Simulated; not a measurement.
# The valence band of BaHoFe2O5 as photoemission sees it

What would valence photoemission of BaHoFe2O5 look like, and what sets its shape?

Main program and level: unnamed code; DFT, PBE, plane-wave PAW, default files, scalar-relativistic, in the first sound run; inputs show where later runs differ.

In doubt: warnings of the run leave room for a lower electronic state, so energies may not be the lowest and differences between runs may mislead; a part-filled 4f shell, where there is one, can sit in one of many states, so energies may not be the lowest and differences between runs may mislead; derivatives with an open 4f shell can jump between states, which bears on forces and vibrations.

### Step 1. Set-up

It takes space group P4/mmm (No. 123, tetragonal). Conventional cell: a = 3.926 Å, b = 3.926 Å, c = 7.562 Å, α = 90.00°, β = 90.00°, γ = 90.00°. Nearest to Ho lie 8 O at 2.41 Å. Ba has 12 O at 2.78 to 3.08 Å nearest. Fe has 5 O at 2.00 Å nearest. O has 2 Fe at 2.00 Å and 2 Ho at 2.41 Å and 2 Ba at 3.08 Å nearest. O has 2 Fe at 2.00 Å and 4 Ba at 2.78 Å nearest. Farther neighbours and most contacts between anions are not listed.

### Step 2. Self-consistent run, DOS and bands

The base run gives the projected DOS, from which the spectra are built. The DOS is taken on a denser mesh than the density.

Input file input.yaml:

```yaml
crystal:
  lattice:
    - [3.925658, 0.0, 0.0]
    - [0.0, 3.925658, 0.0]
    - [0.0, 0.0, 7.56186]
  atoms:
    - { symbol: Ho, position: [0.0, 0.0, 0.5], spin: 4.0 }
    - { symbol: Ba, position: [0.0, 0.0, 0.0] }
    - { symbol: Fe, position: [0.5, 0.5, 0.73579], spin: 3.0 }
    - { symbol: Fe, position: [0.5, 0.5, 0.26421], spin: 3.0 }
    - { symbol: O, position: [0.0, 0.5, 0.6857] }
    - { symbol: O, position: [0.0, 0.5, 0.3143] }
    - { symbol: O, position: [0.5, 0.0, 0.6857] }
    - { symbol: O, position: [0.5, 0.0, 0.3143] }
    - { symbol: O, position: [0.5, 0.5, 0.0] }
magnetization:
  spin_polarized: true
kpoints:
  mp_grid: { grid: [6, 6, 4] }
  band_path:
    path:
      - [[0.0, 0.0, 0.0], [0.0, 0.5, 0.0], [0.5, 0.5, 0.0], [0.0, 0.0, 0.0], [0.0, 0.0, 0.5], [0.0, 0.5, 0.5], [0.5, 0.5, 0.5], [0.0, 0.0, 0.5]]
      - [[0.0, 0.5, 0.0], [0.0, 0.5, 0.5]]
      - [[0.5, 0.5, 0.0], [0.5, 0.5, 0.5]]
    npoints: 10
scf:
  occupations: { method: fermi_dirac, width: 0.02 }
  n_extra_bands: 22
hamiltonian:
  xc: pbe
  pseudopotentials: { kind: paw }
output:
  forces: true
  stress: true
  dos:
    projected: true
    de: 0.05
    e_range: [-30, 12]
    nscf_kmesh: { grid: [10, 10, 6] }
  fatbands: true
  write_density: true
  write_potential: true
  elf: true
  volumetric_format: npy
```

Run with:

```
> dft run input.yaml --threads 4 --pin off --max-ram 8192MiB --backend cpu --events-out ev --progress --plain --runs-dir out
```

Numbers of over 12 decimals in the logs are rounded to 6 here.

Log:

```text
Ho: projections on atomic orbitals take those of the free atom [Kr 4d10] 4f11 5s2 5p6 5d0 6s2, of charge +0.00 (hamiltonian.pseudopotentials.projection_atoms); the dataset's partial waves leave at most 4.5e-4 of an orbital's norm unspanned inside its sphere
scf.n_extra_bands = 22 over 47 filled bands (N_el = 93.0): the run solves 69 bands
Engine: dft, aarch64-unknown-linux-gnu
Pseudopotentials: kind: paw
Pseudopotential: Ho, paw, valence charge 21, recommended cutoff 420 eV (normal), Ho.paw
Pseudopotential: Ba, paw, valence charge 10, recommended cutoff 420 eV (normal), Ba.paw
Pseudopotential: Fe, paw, valence charge 16, recommended cutoff 420 eV (normal), Fe.paw
Pseudopotential: O, paw, valence charge 6, recommended cutoff 420 eV (normal), O.paw
Functional definition: PBE
  parameter kappa = 0.804
  parameter beta = 0.066725
  exchange = pbe_x(kappa = kappa, mu = beta*pi^2/3)
  correlation = pbe_c(beta = beta)
Crystal: 9 atoms, lattice volume = 116.534 Å³
Basis set: ecut = 420 eV, 2305 PW (Γ), exchange–correlation on 54×54×108 points (8 copies of the dense FFT grid, shifted against one another)
Bands: 69, of which v1, the nominal top of the filled ones, is band 47 counted from 1 (46 counted from 0)
Symmetry: 16 space group operations
Space group: P4/mmm (ITA 123), of the structure as read, at distance tolerance 4.9e-5 Å
Magnetic group: BNS 123.339 (UNI 999), of the structure as read, at distance tolerance 4.9e-5 Å
k-points: 30 of 144
Non-local potential: Ho, projectors of the file, l = 0: 3, l = 1: 2, l = 2: 2, l = 3: 3
Non-local potential: Ba, projectors of the file, l = 0: 3, l = 1: 2, l = 2: 2, l = 3: 2
Non-local potential: Fe, projectors of the file, l = 0: 3, l = 1: 2, l = 2: 3, l = 3: 1
Non-local potential: O, projectors of the file, l = 0: 2, l = 1: 2, l = 2: 1
PAW form: soft (Blöchl's): semilocal exchange-correlation on the pseudo side does not see the compensation charge
PAW one-centre angular grid: Ho, 590 points (default); XC on 64 Gauss nodes
PAW one-centre angular grid: Ba, 194 points (default); XC on 64 Gauss nodes
PAW one-centre angular grid: Fe, 590 points (default); XC on 64 Gauss nodes
PAW one-centre angular grid: O, 110 points (default); XC on 64 Gauss nodes
Initial density: superposition of atomic densities (chi_scale 0.1, normalization cell, long waves kept (reshape's long-wave potential 0.06 eV rms))
Starting moments: Σ|m| = 10 μB on 3 of 9 sites
Initial wavefunctions: pseudopotential atomic-orbital guess
Functional: x = pbe(κ = 0.804, μ = 0.219515), c = pbe(β = 0.066725)
SCF iter   1: F=—  HF=-29083.460490 eV  |F-HF|=—  |Δ(HF+E_count)|=         —  Δρ=7.61e-2 (↑6.30e-2 ↓7.61e-2)  dr2=2.02e1  dr2_m=2.79e-1  M=9.588 μB ∫|m|=9.638 μB  β_m=0.30  ethr=3.10e-3  ⟨swp⟩=6.9  Hψ=19608  notcnv=0  defer=317
Mixer restart at iter 1: flushing history
preconditioner: auto → Kerker (q_TF=auto, 2.628 Å⁻¹)  [metal: Δε(μ)=0.012 eV  Ē_g=12.908 eV  σ=0.020 eV  W_gap=0.15  n_scr=38 (ndim 8)  ℏωp=29.8 eV  f_vac=0.000  D(μ)=4.42/eV (n_scr^D=38)]
spin=Collinear: Kerker preconditioning applied to the charge; magnetization (m = ρ↑ − ρ↓) channel mixes plain (no charge-response kernel on spin).
SCF iter   2: F=—  HF=-29074.767564 eV  |F-HF|=—  |Δ(HF+E_count)|=    8.69e0  Δρ=2.83e-2 (↑2.63e-2 ↓2.83e-2)  dr2=3.00e0  dr2_m=1.48e-1  M=9.684 μB ∫|m|=9.744 μB  β_m=0.35  ethr=3.10e-3  ⟨swp⟩=3.1  Hψ=8609  notcnv=0  defer=766
SCF iter   3: F=—  HF=-29073.133517 eV  |F-HF|=—  |Δ(HF+E_count)|=    1.63e0  Δρ=3.56e-2 (↑2.21e-2 ↓3.56e-2)  dr2=1.80e0  dr2_m=5.80e-1  M=10.613 μB ∫|m|=10.659 μB  β_m=0.68  ethr=3.10e-3  ⟨swp⟩=2.3  Hψ=5400  notcnv=0  defer=721
SCF iter   4: F=—  HF=-29073.573908 eV  |F-HF|=—  |Δ(HF+E_count)|=   4.40e-1  Δρ=6.60e-2 (↑3.07e-2 ↓6.60e-2)  dr2=3.57e0  dr2_m=2.18e0  M=11.999 μB ∫|m|=12.036 μB  β_m=0.35  ethr=1.94e-3  ⟨swp⟩=3.1  Hψ=7607  notcnv=0  defer=730  recentre
SCF iter   5: F=—  HF=-29073.231596 eV  |F-HF|=—  |Δ(HF+E_count)|=   3.42e-1  Δρ=2.19e-2 (↑2.19e-2 ↓1.87e-2)  dr2=1.18e0  dr2_m=2.50e-1  M=10.861 μB ∫|m|=10.893 μB  β_m=0.30  ethr=1.94e-3  ⟨swp⟩=2.9  Hψ=7652  notcnv=0  defer=722
SCF iter   6: F=—  HF=-29073.071587 eV  |F-HF|=—  |Δ(HF+E_count)|=   1.60e-1  Δρ=3.64e-2 (↑1.63e-2 ↓3.64e-2)  dr2=1.58e0  dr2_m=5.42e-1  M=12.000 μB ∫|m|=12.032 μB  β_m=0.32  ethr=1.27e-3  ⟨swp⟩=2.6  Hψ=6787  notcnv=0  defer=720
SCF iter   7: F=—  HF=-29072.468861 eV  |F-HF|=—  |Δ(HF+E_count)|=   6.03e-1  Δρ=1.36e-2 (↑1.26e-2 ↓1.36e-2)  dr2=9.50e-1  dr2_m=1.75e-2  M=12.280 μB ∫|m|=12.357 μB  β_m=0.55  ethr=1.27e-3  ⟨swp⟩=3.1  Hψ=8036  notcnv=0  defer=732
SCF iter   8: F=—  HF=-29072.190553 eV  |F-HF|=—  |Δ(HF+E_count)|=   2.78e-1  Δρ=1.38e-2 (↑1.38e-2 ↓8.65e-3)  dr2=6.59e-1  dr2_m=3.07e-2  M=12.485 μB ∫|m|=12.582 μB  β_m=0.77  ethr=1.02e-3  ⟨swp⟩=2.4  Hψ=6307  notcnv=0  defer=724
SCF iter   9: F=—  HF=-29072.771101 eV  |F-HF|=—  |Δ(HF+E_count)|=   5.81e-1  Δρ=2.07e-2 (↑4.77e-3 ↓2.07e-2)  dr2=5.86e-1  dr2_m=1.31e-1  M=12.434 μB ∫|m|=12.547 μB  β_m=0.83  ethr=7.09e-4  ⟨swp⟩=2.2  Hψ=5132  notcnv=0  defer=725
[...]
SCF 1 converged in 46 iterations: F = -29073.646666 eV  dr2 = 7.13e-9
  greatest PAW one-centre occupation: 1.003 electrons in one spin orbital (limit 2), on the Fe atom at site 3 (counted from 0), in its partial waves of l = 1
Symmetry: 8 space group operations
k-points: 39 of 144
[...]
spin=Collinear: Kerker preconditioning applied to the charge; magnetization (m = ρ↑ − ρ↓) channel mixes plain (no charge-response kernel on spin).
[...]
iteration 15: the lowest order of the open f orbitals that was found in this iteration's bands is taken; the next order that was found lies 72 meV over it there
[...]
SCF iter  24: F=—  HF=-29073.682063 eV  |F-HF|=—  |Δ(HF+E_count)|=   1.41e-4  Δρ=3.21e-4 (↑1.72e-4 ↓3.21e-4)  dr2=1.81e-4  dr2_m=1.46e-5  M=12.000 μB ∫|m|=12.079 μB  β_m=0.99  ethr=8.36e-7  ⟨swp⟩=2.0  Hψ=9119  notcnv=0  defer=956
SCF iter  25: F=—  HF=-29073.682310 eV  |F-HF|=—  |Δ(HF+E_count)|=   2.47e-4  Δρ=2.83e-4 (↑5.94e-5 ↓2.83e-4)  dr2=9.72e-5  dr2_m=1.65e-5  M=12.000 μB ∫|m|=12.079 μB  β_m=0.99  ethr=1.95e-7  ⟨swp⟩=2.0  Hψ=8943  notcnv=0  defer=956
SCF iter  26: F=—  HF=-29073.682612 eV  |F-HF|=—  |Δ(HF+E_count)|=   3.02e-4  Δρ=3.02e-4 (↑1.01e-4 ↓3.02e-4)  dr2=1.80e-4  dr2_m=1.28e-5  M=12.000 μB ∫|m|=12.079 μB  β_m=1.00  ethr=1.05e-7  ⟨swp⟩=2.0  Hψ=8427  notcnv=0  defer=956
SCF iter  27: F=—  HF=-29073.682747 eV  |F-HF|=—  |Δ(HF+E_count)|=   1.35e-4  Δρ=1.35e-4 (↑7.08e-5 ↓1.35e-4)  dr2=4.28e-5  dr2_m=1.51e-6  M=12.000 μB ∫|m|=12.079 μB  β_m=0.81  ethr=1.05e-7  ⟨swp⟩=2.4  Hψ=9428  notcnv=0  defer=956
SCF iter  28: F=—  HF=-29073.682731 eV  |F-HF|=—  |Δ(HF+E_count)|=   1.58e-5  Δρ=3.41e-5 (↑2.29e-5 ↓3.41e-5)  dr2=5.52e-6  dr2_m=8.80e-8  M=12.000 μB ∫|m|=12.079 μB  β_m=0.90  ethr=4.60e-8  ⟨swp⟩=2.0  Hψ=8561  notcnv=0  defer=956
SCF iter  29: F=—  HF=-29073.682731 eV  |F-HF|=—  |Δ(HF+E_count)|=   4.98e-7  Δρ=1.69e-5 (↑8.70e-6 ↓1.69e-5)  dr2=1.33e-6  dr2_m=7.02e-8  M=12.000 μB ∫|m|=12.079 μB  β_m=0.95  ethr=5.94e-9  ⟨swp⟩=2.0  Hψ=8575  notcnv=0  defer=956
SCF iter  30: F=—  HF=-29073.682731 eV  |F-HF|=—  |Δ(HF+E_count)|=   3.06e-8  Δρ=1.30e-5 (↑4.41e-6 ↓1.30e-5)  dr2=6.03e-7  dr2_m=3.50e-8  M=12.000 μB ∫|m|=12.079 μB  β_m=0.98  ethr=1.43e-9  ⟨swp⟩=2.0  Hψ=6741  notcnv=0  defer=956
SCF iter  31: F=—  HF=-29073.682731 eV  |F-HF|=—  |Δ(HF+E_count)|=   1.95e-8  Δρ=5.37e-6 (↑3.93e-6 ↓5.37e-6)  dr2=1.07e-7  dr2_m=3.89e-9  M=12.000 μB ∫|m|=12.079 μB  β_m=0.97  ethr=6.49e-10  ⟨swp⟩=2.0  Hψ=7692  notcnv=0  defer=956
SCF iter  32: F=—  HF=-29073.682731 eV  |F-HF|=—  |Δ(HF+E_count)|=   2.68e-9  Δρ=2.48e-6 (↑1.60e-6 ↓2.48e-6)  dr2=2.50e-8  dr2_m=1.01e-9  M=12.000 μB ∫|m|=12.079 μB  β_m=0.97  ethr=1.15e-10  ⟨swp⟩=2.0  Hψ=8501  notcnv=0  defer=956
SCF iter  33: F=-29073.682731 eV  HF=-29073.682731 eV  |F-HF|=1.07e-8  |Δ(HF+E_count)|=   1.30e-9  Δρ=3.74e-6 (↑8.26e-7 ↓3.74e-6)  dr2=1.43e-8  dr2_m=3.99e-9  M=12.000 μB ∫|m|=12.079 μB  ethr=2.68e-11  ⟨swp⟩=16.2  Hψ=46832  notcnv=0
SCF 2 converged in 33 iterations: F = -29073.682731 eV  dr2 = 1.43e-8
WARN: an SCF from ferrimagnetic starting moments (4.00, 0.00, 3.49, -3.49, 0.00, 0.00, 0.00, 0.00, 0.00 Bohr magnetons, atom by atom) was not made, by what the run has read of turns of its moments that order reads lower: the deck asks for what bars it, or types moments that do (magnetization.spin_polarized, in the input reference, names some of the keys), or the run goes by scf.lower_state_search: light, the default, which as a rule tries one only behind a close that has lost an order of both signs, or on which an open d or half-filled 4f shell of a PAW file has lost a moment that was set nearer to Hund's than to what is left; [rest of the remark cut]
WARN: an SCF from ferrimagnetic starting moments (4.00, 0.00, -3.48, 3.48, 0.00, 0.00, 0.00, 0.00, 0.00 Bohr magnetons, atom by atom) was not made, by what the run has read of turns of its moments that order reads lower: the deck asks for what bars it, or types moments that do (magnetization.spin_polarized, in the input reference, names some of the keys), or the run goes by scf.lower_state_search: light, the default, which as a rule tries one only behind a close that has lost an order of both signs, or on which an open d or half-filled 4f shell of a PAW file has lost a moment that was set nearer to Hund's than to what is left; [rest of the remark cut]
NSCF: frozen V_eff on 93 k-points
NSCF: frozen V_eff on 124 k-points
SCF converged after 33 iterations
Magnetization: 12.0000 μB (52.5000 up, 40.5000 down)
Absolute magnetization: 12.0715 μB (∫|ρ↑−ρ↓|, with the PAW one-centre terms)
Spin contamination: 0.0670 ħ² per cell (⟨S²⟩ above its minimum at these occupations)
Per-site moments (μB) at R_I (Å): [(3.788592, 0.995534), (-0.00481673, 1.145042), (3.241173, 0.824142), (3.241173, 0.824142), (0.178661, 0.824605), (0.178661, 0.824605), (0.178661, 0.824605), (0.178661, 0.824605), (0.271680, 0.824142)]
Free energy (F): -29073.682731 eV
Harris-Foulkes:  -29073.682731 eV  (|F-HF|=1.07e-8)
Internal energy: -29073.674614 eV  (E = F + TS)
E sigma→0 (E₀):  -29073.678672 eV
Entropy (-TS):   -0.008117 eV (-0.902 meV/atom)
Fermi energy:    12.932011 eV
--- Per-component energies (eV) ---
  E_band       = -525.509989
  E_kinetic    = 2099.405055
  E_local      = -11788.610017  (includes V_loc(G=0)·N_el)
  E_nonlocal   = 1364.004997
  E_hartree    = 4971.792014
  E_xc         = -967.131361
  E_vxc        = -1132.851766  (∫ρ·V_xc dr)
  E_paw        = -15746.551566  (= ΣΔE_a)
  E_vpaw       = -1011.047664  (= ΣTr[D̂ρ^β])
  E_aug_tail   = 0.013507  (compensation charges beyond the density's cutoff)
  E_ewald      = -9006.597242
  E_smearing   = -0.008117  (= −TS)
  E_closure    = 0.000000  (closes the sum)
  Σ components = -29073.682731   (vs F -29073.682731, Δ=0.00e0)
--- Forces (eV/Å), atoms counted from 1 ---
  atom   1  Ho    -0.00000000    -0.00000000     0.00000000
  atom   2  Ba    -0.00000000    -0.00000000     0.00000000
  atom   3  Fe     0.00000000    -0.00000000    -0.64626873
  atom   4  Fe     0.00000000    -0.00000000     0.64626873
  atom   5  O      0.00000000     0.00000000     0.51981024
  atom   6  O      0.00000000     0.00000000    -0.51981024
  atom   7  O     -0.00000000    -0.00000000     0.51981024
  atom   8  O     -0.00000000    -0.00000000    -0.51981024
  atom   9  O      0.00000000     0.00000000     0.00000000
  max |Σ_I F_I| component: 2.60e-18 eV/Å
--- Stress (GPa, compression-positive) ---
       -0.736977       0.067620       0.000000
        0.067620      -0.736977       0.000000
        0.000000       0.000000       0.827856
  P = ⅓ Tr σ = -0.2154 GPa (-2.154 kbar)
--- Band table (eV; the first three rows and the last of 78) ---
  k-point 0 ↑: bands = [... 43 lower, 10.3601, 10.3752, 10.3930, 10.4239, 10.5353, 10.7956, 11.2738, 11.2905, ... 18 higher]
  k-point 1 ↑: bands = [... 43 lower, 10.2045, 10.2584, 10.5895, 10.5952, 10.6605, 10.8039, 11.2621, 11.2809, ... 18 higher]
  k-point 2 ↑: bands = [... 43 lower, 10.1953, 10.1956, 10.6811, 10.7280, 10.7622, 10.8138, 11.2305, 11.2496, ... 18 higher]
  k-point 38 ↓: bands = [... 43 lower, 13.4821, 13.5786, 13.7043, 13.7337, 13.8554, 13.8728, 13.9170, 14.0356, ... 18 higher]
```

Wall time 3.2 min (4 threads of Arm Neoverse V1, shared host); peak memory 1.2 GiB.

In the SCF lines HF is the Harris–Foulkes energy and dr2 the Hartree energy of the density residual, in eV; the loop may stop once dr2 is under the threshold and the program's other checks hold. Hψ counts applications of the Hamiltonian.

This step gave:

* free energy: -29073.6827 eV
* energy at zero smearing: -29073.6787 eV
* smearing term TS: 0.008117 eV
* Fermi energy: 12.93 eV
* magnetization: 12.00 μB
* absolute magnetization: 12.07 μB
* symmetry operations: 8
* pressure: -0.2154 GPa
* zero of energy: Fermi level
* share of occupied states in no projected shell: 0.0084 of the occupied states in the window
* DOS at the Fermi level: 7.457 states/eV/cell

The electronic bands at the labelled points (eV, zero at the Fermi level; # counts the bands kept):

```
    point  up #29  up #30  up #31  up #32  down #19  down #20  down #21  down #22
        Γ   -1.67   -1.65   -1.60   -0.58     -0.48     -0.27      0.00      0.04
  halfway   -1.76   -1.37   -1.18   -0.36     -0.03      0.04      0.08      0.09
        X   -1.83   -1.44   -1.21   -0.40     -0.16      0.12      0.26      0.33
  halfway   -1.89   -0.67    0.15    0.26     -0.40      0.12      0.22      0.31
        M   -1.83   -0.96    0.99    1.08     -0.80      0.22      0.31      0.32
  halfway   -2.08   -0.49   -0.23   -0.12     -0.17      0.06      0.10      0.19
        Γ   -1.67   -1.65   -1.60   -0.58     -0.48     -0.27      0.00      0.04
  halfway   -1.68   -1.66   -1.66   -0.73     -0.46     -0.29     -0.01      0.04
        Z   -1.71   -1.69   -1.67   -0.90     -0.45     -0.31     -0.02      0.03
  halfway   -1.79   -1.51   -0.99   -0.81     -0.16      0.02      0.10      0.18
        R   -1.84   -1.44   -1.00   -1.00      0.07      0.10      0.25      0.36
  halfway   -1.82   -1.42    0.09    0.30     -0.25      0.10      0.29      0.32
        A   -1.84   -1.84    0.99    1.08     -0.37      0.10      0.29      0.31
  halfway   -1.79   -1.07   -0.32   -0.06     -0.19     -0.16      0.24      0.36
        Z   -1.71   -1.69   -1.67   -0.90     -0.45     -0.31     -0.02      0.03
jump to X   -1.83   -1.44   -1.21   -0.40     -0.16      0.12      0.26      0.33
  halfway   -1.84   -1.44   -1.18   -0.61     -0.03      0.10      0.25      0.34
        R   -1.84   -1.44   -1.00   -1.00      0.07      0.10      0.25      0.36
jump to M   -1.83   -0.96    0.99    1.08     -0.80      0.22      0.31      0.32
  halfway   -1.83   -1.43    0.99    1.08     -0.66      0.16      0.31      0.31
        A   -1.84   -1.84    0.99    1.08     -0.37      0.10      0.29      0.31
```

Of the projections kept (Ho s, Ho d, Ho f, Ba s, Fe s, Fe d, O s, O p, not projected), the largest for each band there; the rest of the weight can lie on other orbitals:

```
point    up #29     up #30     up #31     up #32   down #19   down #20   down #21   down #22
    Γ  O p 0.64   O p 0.64   O p 0.55   O p 0.54  Fe d 0.95  Fe d 0.86  Fe d 0.87  Fe d 0.87
    X  O p 0.63  Fe d 0.59  Fe d 0.53   O p 0.51  Fe d 0.43  Fe d 0.90  Ho f 0.80  Ho f 0.84
    M  O p 0.86  Fe d 0.50   O p 0.61   O p 0.62  Ho f 0.95  Ho f 0.87  Ho f 0.98  Ho f 0.98
    Γ  O p 0.64   O p 0.64   O p 0.55   O p 0.54  Fe d 0.95  Fe d 0.86  Fe d 0.87  Fe d 0.87
    Z  O p 0.48   O p 0.63   O p 0.62  Fe d 0.50  Fe d 0.95  Fe d 0.84  Fe d 0.85  Fe d 0.86
    R  O p 0.55  Fe d 0.59  Fe d 0.54   O p 0.54  Fe d 0.88  Ho f 0.83  Ho f 0.81  Ho f 0.97
```

The DOS has structure finer than the step of the table below, so its rows give means over 1 eV, whole bins alone (the curve runs from -28.8 to 7.97 eV). Peaks (eV: height): total -12.5: 18.1, -4.9: 18.1, -2.7: 20.9, -0.8: 19.9; O 2p -4.9: 12.4, -4.4: 6.14, -4.1: 5.94, -2.7: 7.05; Fe 3d -4.9: 4.17, -2.4: 3.88, 0.0: 5.11, 0.9: 7.05; Ho 4f -3.6: 9.98, -2.7: 11.3, -0.8: 17.0, 0.3: 8.71; Ba 5p -12.5: 17.0.

* holds the states left over by the projection beside any projected weight of its own, shared among the starred shells. Table of DOS by E, zero at the Fermi level; means over each step; 7 of 15 lines; values in states/eV/cell:

```
E (eV)   total     O 2p    Fe 3d    Ho 4f   Ba 5p    Ho 5d    Fe 4s
   -28       0        0        0        0       0        0        0
   -27    2.00   0.0163  0.00207   1.2e-4  2.0e-4   0.0467   0.0206
   -26       0        0        0        0       0        0        0
   -25       0        0        0        0       0        0        0
   -24  0.0493   5.7e-4   1.0e-4        0       0   1.7e-4   8.2e-4
   -23    2.96   0.0427  0.00405   2.6e-4  3.6e-4   0.0156   0.0172
   -22    2.99   0.0496  0.00518   3.4e-4  6.1e-4   0.0206   0.0238
   -21       0        0        0        0       0        0        0
   -20  3.7e-4        0        0        0       0        0   4.7e-5
   -19    2.39  0.00577   0.0298  0.00106  0.0307    0.124    0.174
   -18    7.61   0.0142    0.196   0.0141  0.0515    0.364    0.139
   -17       0        0        0        0       0        0        0
   -16       0        0        0        0       0        0        0
   -15       0        0        0        0       0        0        0
   -14       0        0        0        0       0        0        0
   -13    2.86    0.113   0.0181   6.4e-4    2.65   0.0198  0.00427
   -12    3.14   0.0708   0.0128   4.3e-4    2.96   0.0103  0.00307
   -11       0        0        0        0       0        0        0
   -10       0        0        0        0       0        0        0
    -9       0        0        0        0       0        0        0
    -8  0.0452   0.0285  0.00197   5.1e-5       0  0.00757  0.00660
    -7    1.64     1.03    0.293   0.0128       0    0.101    0.167
    -6    6.77     4.11     1.93   0.0351       0    0.267    0.194
    -5    8.68     5.69     2.07    0.137       0    0.338   0.0435
    -4    9.80     4.46     1.56     3.23       0    0.186   0.0199
    -3    11.6     5.63     2.13     3.36       0    0.174   0.0252
    -2    5.52     2.79     2.09    0.375       0   0.0568   0.0266
    -1    4.86    0.876    0.931     2.89       0   0.0384   0.0210
     0    6.95    0.736     3.29     2.68       0   0.0752   0.0215
     1    5.57    0.818     3.33     1.22       0   0.0384   0.0300
     2    2.00    0.443     1.33   0.0110       0   0.0371   0.0304
     3    1.65    0.283    0.390  0.00118       0    0.307   0.0783
     4    3.76    0.323   0.0905  0.00167       0     1.40    0.163
     5    6.02    0.431    0.122  0.00146       0     1.68    0.340
     6    3.92    0.201   0.0398   7.4e-4       0    0.640    0.220
     7    5.16    0.349   0.0212   4.1e-4       0     1.69    0.202
```

(Part 1 of 6 ends here.)

[Logs are printed without paths, hosts, clocks, repeated set-up lines and the standing remarks that a program may print on its own settings, such as how far it seeks lower states.]

[Hosts, paths, dates, database ids (printed as entryN), source tags and the programs' standing remarks are cut or masked in the printed files.]

[Maps of the electrostatic potential energy from the program leave out the sawtooth potential of an applied field or a dipole correction, so their vacuum need not be flat; work functions include it.]

[Peak lists hold at most the 14 tallest peaks of each spectrum; further lines can be left out.]
